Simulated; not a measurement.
Rows from a G0W0 calculation on HfSeS (1T monolayer (Janus)) (G0W0 on PBE, plane waves, PAW; PAW set soft_1; 9×9×1 mesh, 314 empty bands, screening to 54 eV, PAW set soft_1 files), in eV. Spin-orbit coupling is left out.

```csv
row,k,band,start,Σx,Σc at the solution,Vxc
A,"(0.000, 0.444, 0.000)",c2,-2.375,-11.580,-5.381,-17.812
B,"(0.000, 0.444, 0.000)",v2,-7.340,-17.499,2.374,-14.608
C,"(0.000, 0.444, 0.000)",c1,-4.939,-10.204,-3.594,-14.465
D,Γ,c1,-4.188,-10.829,-4.241,-15.835
E,"(0.000, 0.444, 0.000)",v1,-6.938,-17.823,2.049,-15.306
F,Γ,v1,-5.820,-17.944,1.539,-16.056
```

Work out each quasiparticle level and how far it moved.

The quasiparticle equation reads E = start + Σx + Σc(E) − Vxc.

```csv
row,E (eV),shift (eV)
A,-1.524,+0.851
B,-7.857,−0.517
C,-4.272,+0.667
D,-3.423,+0.765
E,-7.406,−0.467
F,-6.168,−0.348
```

Limits: not at the basis limit; coarse mesh for a sheet; no spin-orbit coupling.

Measured cost: 8.4 min on 4 threads of Arm Neoverse V2, shared host (G0W0, PBE, HfSeS, 3 atoms, k-mesh 9×9×1, cutoff 420 eV, 314 empty bands, screening cutoff 54 eV, contour deformation).

[Paths, hosts, dates, memory and timing lines, banners, echoed tables and standing remarks are left out of the program output.]

[Logs are printed without paths, hosts, clocks, repeated set-up lines and the standing remarks that a program may print on its own settings, such as how far it seeks lower states.]

[Runs of the session that timed out or met a known fault of the program may be left out.]

[Cells called generated may have been cut or substituted from an entry of the Crystallography Open Database or the Materials Project.]

[Hosts, paths, dates, database ids (printed as entryN), source tags and the programs' standing remarks are cut or masked in the printed files.]
